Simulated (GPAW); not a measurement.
# Ga2S2 monolayer: dipole along the normal against field, fitted and tested on a withheld row

System: Ga2S2 monolayer, 2 S and 2 Ga in the cell. Cell as run: a = 3.643, b = 3.643, c = 22.670 Å, angles 90.0, 90.0, 120.0°, 4 atoms. From the study “Screening of a field by Ga2S2 monolayer”.

Method: GPAW, PAW setups; layer in a repeated cell with vacuum, relaxation of atoms and in-plane cell; induced dipole against applied field (GPAW 26.7.0). Settings shared by all rows: cutoff 400 eV. The levels nearest the Fermi level on the mesh lie 2.34 eV apart, so the slab is gapped there: the smearing puts the Fermi level inside the gap, and from either face the ionisation energy is the work function plus 1.2 eV. Both are Kohn-Sham levels on the mesh, and semilocal gaps are too small, so the affinity tends to come out too large and the ionisation energy too small. The layer's cell and atoms come from the relaxation; spin-orbit coupling and temperature are left out.

Results; the value marked ? is withheld:

```
field (V/Å)  dipole along the normal (e·Å)
       -0.2                        -0.0806
       -0.1                        -0.0403
      -0.05                        -0.0201
          0                        -0.0008
       0.05                         0.0201
        0.1                         0.0403
        0.2                              ?
        0.3                         0.1209
```

Choose a law, fit it, and give the withheld dipole along the normal (field = 0.2 V/Å).

**Law.** In a weak field the induced dipole is proportional to the field, so the points should lie on a straight line whose intercept is the permanent dipole. In symbols, p = c0 + c1 F, with dipole along the normal in e·Å.

**Fit.** Least squares on 7 rows: the means are 0.0142857 for F and 0.00564286 for the value; the sums about the means are Sxx = 0.153571 and Sxy = 0.0618957. So c1 = Sxy/Sxx = 0.403042 and c0 = 0.00564286 − c1 × 0.0142857 = -1.1488e-4.

| field (V/Å) | computed | fit | computed − fit |
| --- | --- | --- | --- |
| -0.2 | -0.0806 | -0.08072 | 0.00012 |
| -0.1 | -0.0403 | -0.04042 | 0.00012 |
| -0.05 | -0.0201 | -0.02027 | 0.00017 |
| 0 | -0.0008 | -0.00011 | -0.00069 |
| 0.05 | 0.0201 | 0.02004 | 0.00006 |
| 0.1 | 0.0403 | 0.04019 | 0.00011 |
| 0.3 | 0.1209 | 0.12080 | 0.00010 |

The slope, 0.403 e Å²/V, is the response of the cell; times 14.40 eV Å it is a polarisability volume α of 5.8 Å³. Over the cell's area of 11.5 Å², 4πα/A = 6.34 Å, which in a slab model is d (1 − 1/ε).

**Prediction.** At field = 0.2 V/Å the law predicts 0.08049 e·Å. The computed value is 0.0806 e·Å, 0.00011 above the prediction (0.1 % of it). The row lies between fitted rows, so this is an interpolation. The miss is smaller than the rms residual of the fit, 0.00028.

Measured cost of this study's runs, whether or not they are used above (GPAW, whole script, PBE, GaS, 4 atoms, k-mesh 9×9, cutoff 400 eV): 8 runs, 19 to 60 s each, on 1 thread of Arm Neoverse V2, shared host.

[Logs are printed without paths, hosts, clocks, repeated set-up lines and the standing remarks that a program may print on its own settings, such as how far it seeks lower states.]

[Hosts, paths, dates, database ids (printed as entryN), source tags and the programs' standing remarks are cut or masked in the printed files.]
